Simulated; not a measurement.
# Calculated records

**How Pt(111) screens a field**

The cell holds 5 atoms: 5 Pt. Its edges and angles: a = 2.772 Å, b = 2.772 Å, c = 27.053 Å, α = 90.0°, β = 90.0°, γ = 60.0°. Vacuum lies along c.

```
Pt
1.0
     2.77186    0.00000    0.00000
     1.38593    2.40050    0.00000
     0.00000    0.00000   27.05285
Pt
5
Direct
  0.66667 0.66667 0.33268
  0.00000 0.00000 0.41634
  0.33333 0.33333 0.50000
  0.66667 0.66667 0.58366
  0.00000 0.00000 0.66732
```

- method: plane-wave DFT, PBE, built-in PAW (and 1 further level or step)
- program: unnamed code
- settings of one run: cutoff 420 eV, 24×24×1 k-mesh, Fermi-Dirac occupations, smearing width 0.1 eV, metal Pt, face 111, 5 layers
- cost: 10 runs, 7.4 min in all on 4 threads of Arm Neoverse N1, shared host (the runs of this entry)
- notes: The program’s warnings: xc potential rough in thin density. The atoms are held at bulk positions with the tabulated experimental lattice constant.
- work function: 5.66 eV
- image plane, upper face: 1.55 Å
- induced electrons on the upper face over ε₀E: -1.00
- equivalent conductor thickness p/(ε₀AE): 12.2 Å
- inner field over outer field: -7.7e-4

The induced charge has its centre 1.55 Å outside the outermost atoms; this is the plane from which a capacitor's gap or an image potential counts. The equivalent conductor thickness exceeds the distance between the outer atoms by 3.11 Å, about the sum of the two image-plane distances.

[Logs are printed without paths, hosts, clocks, repeated set-up lines and the standing remarks that a program may print on its own settings, such as how far it seeks lower states.]

[Hosts, paths, dates, database ids (printed as entryN), source tags and the programs' standing remarks are cut or masked in the printed files.]

[Maps of the electrostatic potential energy from the program leave out the sawtooth potential of an applied field or a dipole correction, so their vacuum need not be flat; planar profiles and work functions include it.]
